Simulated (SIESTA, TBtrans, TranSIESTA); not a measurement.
# Green-function transport: carbon nanotube (4, 4); one vacancy, unrelaxed, part 3 of 3

Wanted: T(E) and the current-voltage curve of carbon nanotube (4, 4); one vacancy, unrelaxed. The current runs along the third cell vector; the first and last atoms are layers of the leads.

SIESTA 5.4.2, TranSIESTA 5.4.2 and TBtrans 5.4.2; PBEsol, numerical atomic orbitals (SZ), PseudoDojo norm-conserving files converted to PSML; Green functions with half-infinite leads (the session's first sound run).

So far, conductance (G₀): step 4 (T(E) at 0 V, case first run) 1.22.

## Step 7: Transmission at zero bias: mesh = 450

This step: PBEsol, numerical atomic orbitals (SZ), PseudoDojo norm-conserving files converted to PSML; open system by non-equilibrium Green functions (TBtrans 5.4.2).

TBT.fdf

```
TS.Voltage 0 eV
%block TBT.k
  1 0 0 0.0
  0 1 0 0.0
  0 0 1 0.0
%endblock TBT.k
%block TBT.Contour.line
  from -2.0125 eV to 2.0125 eV
  delta 0.025 eV
  method mid-rule
%endblock TBT.Contour.line
TBT.T.Bulk true
TBT.DOS.Gf true
TBT.T.Eig 3
TBT.Elecs.Eta 0.0001 eV
TBT.DOS.A true
TBT.Current.Orb true
%include DEV.fdf
```

Run with:

```console
OMP_NUM_THREADS=1 mpirun -n 4 tbtrans TBT.fdf > main.v0.tbt0.out
```

The program printed:

```text
[set-up: chosen lines alone; mixer, timer, moment and ruler lines and repeats of a warning are left out throughout]
                           *  WELCOME TO TBtrans  *
reinit: Reading from file TBT.fdf
reinit: System Label: DEV
tbt: Number of transport k-points = 1
tbt: Electronic temperature (reference)             =  300.0000 K
tbt: No applied bias
tbt:           >> Electrodes <<
tbt: >> Left
tbt:   Chemical shift                               =    0.000000 eV
tbt:   Electronic temperature                       =  300.000000 K
[...]
Right principal cell is perfect!
Region (63): [A]-device
  [ 49 -- 111 ]
  [ 1 -- 48 ]
  [ 49 -- 80 ]
  [ 112 -- 159 ]
  [ 81 -- 111 ]
Region (3): [TRI] device region
tbt: [memory] sum of electrode and sparse: 5.976 MB
tbt: Estimated file size of DEV.TBT_UP.nc: 23.279 MB
[...]
Currents (ensure entire Fermi function window):
Left -> Right, V [V] / I [A]:  0.00000     V /  0.00000     A
Left -> Right, V [V] / P [W]:  0.00000     V /  0.00000     W
[...]
tbt: Estimated file size of DEV.TBT_DN.nc: 23.279 MB
[...]
Currents (ensure entire Fermi function window):
Left -> Right, V [V] / I [A]:  0.00000     V /  0.00000     A
Left -> Right, V [V] / P [W]:  0.00000     V /  0.00000     W
```

It took 37 s on 4 MPI ranks of Intel Xeon Platinum 8375C at 2.90GHz (Ice Lake), shared host; peak memory 0.26 GiB.

Numbers from this step:

* transmission of spin up: 1.278
* transmission of spin down: 1.277
* conductance: 1.220 G₀
* thermopower: 8.383 μV/K

Each spin. Table of transmission by energy, zero at the Fermi level:

| energy (eV) | up | down |
| --- | --- | --- |
| -2.000 | 3.93 | 3.93 |
| -1.900 | 3.84 | 3.84 |
| -1.800 | 2.73 | 2.73 |
| -1.700 | 1.39 | 1.39 |
| -1.600 | 1.65 | 1.65 |
| -1.575 | 1.66 | 1.66 |
| -1.500 | 1.64 | 1.64 |
| -1.400 | 1.59 | 1.59 |
| -1.300 | 1.52 | 1.52 |
| -1.200 | 1.45 | 1.45 |
| -1.100 | 1.38 | 1.38 |
| -1.000 | 1.30 | 1.30 |
| -0.900 | 1.22 | 1.22 |
| -0.800 | 1.14 | 1.14 |
| -0.700 | 1.07 | 1.07 |
| -0.600 | 1.01 | 1.01 |
| -0.500 | 0.985 | 0.984 |
| -0.400 | 0.992 | 0.992 |
| -0.300 | 1.04 | 1.04 |
| -0.200 | 1.12 | 1.12 |
| -0.100 | 1.23 | 1.23 |
| 0.000 | 1.28 | 1.28 |
| 0.100 | 0.898 | 0.898 |
| 0.200 | 1.19 | 1.19 |
| 0.300 | 1.41 | 1.41 |
| 0.400 | 1.54 | 1.54 |
| 0.500 | 1.64 | 1.64 |
| 0.600 | 1.71 | 1.71 |
| 0.700 | 1.77 | 1.77 |
| 0.800 | 1.81 | 1.81 |
| 0.900 | 1.85 | 1.85 |
| 1.000 | 1.88 | 1.88 |
| 1.100 | 1.91 | 1.91 |
| 1.200 | 1.93 | 1.93 |
| 1.300 | 1.95 | 1.95 |
| 1.400 | 4.84 | 4.84 |
| 1.500 | 6.13 | 6.13 |
| 1.600 | 6.40 | 6.40 |
| 1.650 | 6.43 | 6.43 |
| 1.700 | 6.36 | 6.36 |
| 1.800 | 5.99 | 5.99 |
| 1.900 | 5.80 | 5.80 |
| 2.000 | 5.79 | 5.79 |

The conductance is 1.22 G0, within 0.5 % of that of the case first run. The largest eigenchannels at the Fermi level pass 0.95, 0.95, 0.33 and 0.33.

## Step 8: Self-consistent junction under bias

This step: PBEsol, numerical atomic orbitals (SZ), PseudoDojo norm-conserving files converted to PSML; open system by non-equilibrium Green functions (TranSIESTA 5.4.2).

At this level the bias starts from its own zero-bias density: -0.3 V.

DEV.fdf

```
SystemLabel DEV
NumberOfAtoms 159
NumberOfSpecies 1
%block ChemicalSpeciesLabel
  1 6 C
%endblock ChemicalSpeciesLabel
LatticeConstant 1.0 Ang
%block LatticeVectors
  13.424000 0.000000 0.000000
  0.000000 13.424000 0.000000
  0.000000 0.000000 24.595121
%endblock LatticeVectors
AtomicCoordinatesFormat Ang
%block AtomicCoordinatesAndAtomicSpecies
  4.000000 6.712000 0.614878 1
  4.363339 5.356000 0.614878 1
  5.356000 9.060661 0.614878 1
  6.712000 9.424000 0.614878 1
  6.712000 4.000000 0.614878 1
  8.068000 4.363339 0.614878 1
  9.060661 8.068000 0.614878 1
  9.424000 6.712000 0.614878 1
  4.092409 7.413918 1.844634 1
  4.794326 8.629674 1.844634 1
  4.794326 4.794326 1.844634 1
  6.010083 4.092409 1.844634 1
  7.413918 9.331591 1.844634 1
  8.629674 8.629674 1.844634 1
  8.629674 4.794326 1.844634 1
  9.331591 6.010083 1.844634 1
  4.000000 6.712000 3.074390 1
  4.363339 5.356000 3.074390 1
  5.356000 9.060661 3.074390 1
  6.712000 9.424000 3.074390 1
  6.712000 4.000000 3.074390 1
  8.068000 4.363339 3.074390 1
  9.060661 8.068000 3.074390 1
  9.424000 6.712000 3.074390 1
  4.092409 7.413918 4.304146 1
  4.794326 8.629674 4.304146 1
  4.794326 4.794326 4.304146 1
  6.010083 4.092409 4.304146 1
  7.413918 9.331591 4.304146 1
  8.629674 8.629674 4.304146 1
[... 123 atom lines left out ...]
  4.794326 4.794326 23.980243 1
  6.010083 4.092409 23.980243 1
  7.413918 9.331591 23.980243 1
  8.629674 8.629674 23.980243 1
  8.629674 4.794326 23.980243 1
  9.331591 6.010083 23.980243 1
%endblock AtomicCoordinatesAndAtomicSpecies
%block DM.InitSpin
  67 0.50
  78 0.50
  85 0.50
  91 0.50
  95 0.50
%endblock DM.InitSpin
XC.Functional GGA
XC.Authors PBEsol
PAO.BasisSize SZ
PAO.EnergyShift 0.01 Ry
PAO.SplitNorm 0.15
Mesh.Cutoff 450 Ry
ElectronicTemperature 300 K
Spin polarized
MaxSCFIterations 120
SCF.MustConverge true
SCF.DM.Tolerance 0.002
SCF.H.Tolerance 0.03 eV
TS.SCF.DM.Tolerance 0.0001
TS.SCF.H.Tolerance 3.675e-04 Ry
SCF.Mixer.Method Pulay
SCF.Mixer.Weight 0.05
SCF.Mixer.History 4
WriteMullikenPop 1
%block kgrid.MonkhorstPack
  1 0 0 0.0
  0 1 0 0.0
  0 0 4 0.0
%endblock kgrid.MonkhorstPack
%block TS.Elecs
  Left
  Right
%endblock TS.Elecs
%block TS.Elec.Left
  HS ELEC.TSHS
  DM-init bulk
  chemical-potential Left
  semi-inf-direction -A3
  electrode-position 1
  bulk true
  Eta 0.0001 eV
  Out-of-core true
  tbt.Out-of-core false
%endblock TS.Elec.Left
%block TS.Elec.Right
  HS ELEC.TSHS
  DM-init bulk
  chemical-potential Right
  semi-inf-direction +A3
  electrode-position end -1
  bulk true
  Eta 0.0001 eV
  Out-of-core true
  tbt.Out-of-core false
%endblock TS.Elec.Right
%block TS.ChemPots
  Left
  Right
%endblock TS.ChemPots
%block TS.ChemPot.Left
  mu V/2
  contour.eq
    begin
      C-Left
      T-Left
    end
%endblock TS.ChemPot.Left
%block TS.Contour.C-Left
  part circle
  from -30.0 eV + V/2 to -10 kT + V/2
  points 25
  method g-legendre
%endblock TS.Contour.C-Left
%block TS.Contour.T-Left
  part tail
  from prev to inf
  points 10
  method g-fermi
%endblock TS.Contour.T-Left
%block TS.ChemPot.Right
  mu -V/2
  contour.eq
    begin
      C-Right
      T-Right
    end
%endblock TS.ChemPot.Right
%block TS.Contour.C-Right
  part circle
  from -30.0 eV - V/2 to -10 kT - V/2
  points 25
  method g-legendre
%endblock TS.Contour.C-Right
%block TS.Contour.T-Right
  part tail
  from prev to inf
  points 10
  method g-fermi
%endblock TS.Contour.T-Right
TS.Elecs.Neglect.Principal true
TS.Contours.Eq.Pole 2.5 eV
%block TS.Contours.nEq
  neq
%endblock TS.Contours.nEq
%block TS.Contour.nEq.neq
  part line
  from -|V|/2 - 5 kT to |V|/2 + 5 kT
  delta 0.02 eV
  method mid-rule
%endblock TS.Contour.nEq.neq
SaveElectrostaticPotential true
DM.UseSaveDM true
SolutionMethod transiesta
TS.Voltage -0.3 eV
TS.SCF.dQ.Converge false
TS.Contours.nEq.Eta 0.005 eV
```

Run with:

```console
OMP_NUM_THREADS=1 mpirun -n 4 siesta DEV.fdf > main.v0.scf-0.3.out
```

The program printed:

```text
[set-up: chosen lines alone; mixer, timer, moment and ruler lines and repeats of a warning are left out throughout]
                           *  WELCOME TO SIESTA  *
reinit: Reading from file DEV.fdf
reinit: System Label: DEV
# WARNING: This information might be incomplete!
siesta: System type = chain
initatomlists: Number of atoms, orbitals, and projectors:    159   636  1272
redata: Spin configuration                          = collinear
redata: Mesh Cutoff                                 =   450.0000 Ry
redata: Max. number of SCF Iter                     =      120
Total number of electrons:   636.000000
siesta: k-grid: Number of k-points = 3
ts: Voltage                                         =   -0.3000 Volts
ts: Electronic temperature                          =  300.000000 K
ts: Solution method                                 =    BTD
ts:           >> Electrodes <<
ts: >> Left
ts:   Semi-infinite direction for electrode         = negative wrt. E3
ts:   Chemical shift                                =   -0.150000 eV
ts:   Electronic temperature                        =  300.000000 K
ts:   Bulk H, S in electrode region                 =    T
ts: >> Right
ts:   Semi-infinite direction for electrode         = positive wrt. E3
ts:   Chemical shift                                =    0.150000 eV
ts:   Electronic temperature                        =  300.000000 K
ts:   Bulk H, S in electrode region                 =    T
ts:            >> Residual contour <<
ts:    Number of poles                              =   16
ts:    Number of poles                              =   16
ts:          >> Equilibrium contour <<
ts:         >> non-Equilibrium contour <<
 Left principal cell is perfect!
 Right principal cell is perfect!
Attempting to read DM, EDM from TSDE file... Succeeded...
                     *  WELCOME TO TRANSIESTA  *
InitMesh: MESH = 180 x 180 x 320 = 10368000
InitMesh: Mesh cutoff (required, used) =   450.000   467.847 Ry
[...]
transiesta: Charge distribution, target =    636.00000
Total charge                  [Q]  :    317.99723    317.99748    635.99471
Device                        [D]  :    123.97316    123.97334
Left                          [E1] :    93.96206     93.96206
Left                 / device [C1] :     2.02810      2.02820
Right                         [E2] :    93.96206     93.96206
Right                / device [C2] :     2.03390      2.03389
Other                         [O]  :      2.03794      2.03794
Excess charge                [dQ]  : -5.29372E-03
ts-q:         D        E1        C1        E2        C2         dQ    Qup-Qdn
ts-q:   248.590   187.924     3.988   187.924     4.117  0.618E+00 -0.713E-02
[...]
iscf     Eharris(eV)        E_KS(eV)     FreeEng(eV)     dDmax    Ef(eV) dHmax(eV)
ts-scf:    1   -35162.872710   -35162.413132   -35162.413132  0.076107 -6.656079  5.242041
ts-q:   246.833   187.924     3.988   187.924     4.083 -0.117E+01  0.207E-03
ts-scf:    2   -35123.792911   -35148.160152   -35148.160152  0.141692 -6.656079  7.442838
[... further lines left out ...]
ts-scf:  118   -35159.909066   -35159.908375   -35159.908375  0.000448 -6.656079  0.009799
ts-q:   247.953   187.924     4.030   187.924     4.087 -0.537E-02  0.475E-02
ts-scf:  119   -35159.907587   -35159.907980   -35159.907980  0.000609 -6.656079  0.009067
ts-q:   247.953   187.924     4.030   187.924     4.087 -0.540E-02  0.752E-02
ts-scf:  120   -35159.907696   -35159.907838   -35159.907838  0.000544 -6.656079  0.009375
SCF_NOT_CONV: SCF did not converge in maximum number of steps (required).
[...]
Stopping Program from Node:    0
```

Wall time 12 min (4 MPI ranks); peak memory 2.8 GiB.

The run stopped without converging, so none of its numbers is a property of the system.

Under bias the cycle did not settle; smaller steps in voltage or gentler mixing are the usual cure. The sweep ends here.

## Step 9: Results

```
conductance, first run          : 1.22 G₀
conductance, mesh cutoff 450 Ry : 1.22 G₀
```

In words: The zero-bias conductance is 1.22 G0; for this first case no current-voltage curve was obtained, because fewer than two biased runs ended. In the case first run the junction passes 61 % of what the lead's channels allow. Its spin polarisation (up − down)/(up + down) at the Fermi level is -0.37 %, and it runs from -0.46 to 0.44 % within 0.08 eV. The geometry stands as built, unrelaxed; at zero bias the first case bears forces up to 3.8 eV/Å on atoms away from the electrode layers. Of the session's 8 records, 1 is not shown: repeated electrode runs and relaxations, cycles of the same form as earlier ones, some side tests of settings, or summaries that rest on unsound runs.

[Logs are printed without paths, hosts, clocks, repeated set-up lines and the standing remarks that a program may print on its own settings, such as how far it seeks lower states.]

[Hosts, paths, dates, database ids (printed as entryN), source tags and the programs' standing remarks are cut or masked in the printed files.]

[The hand estimate by Mott's formula is printed only where it lies within 25 % of the full integral.]
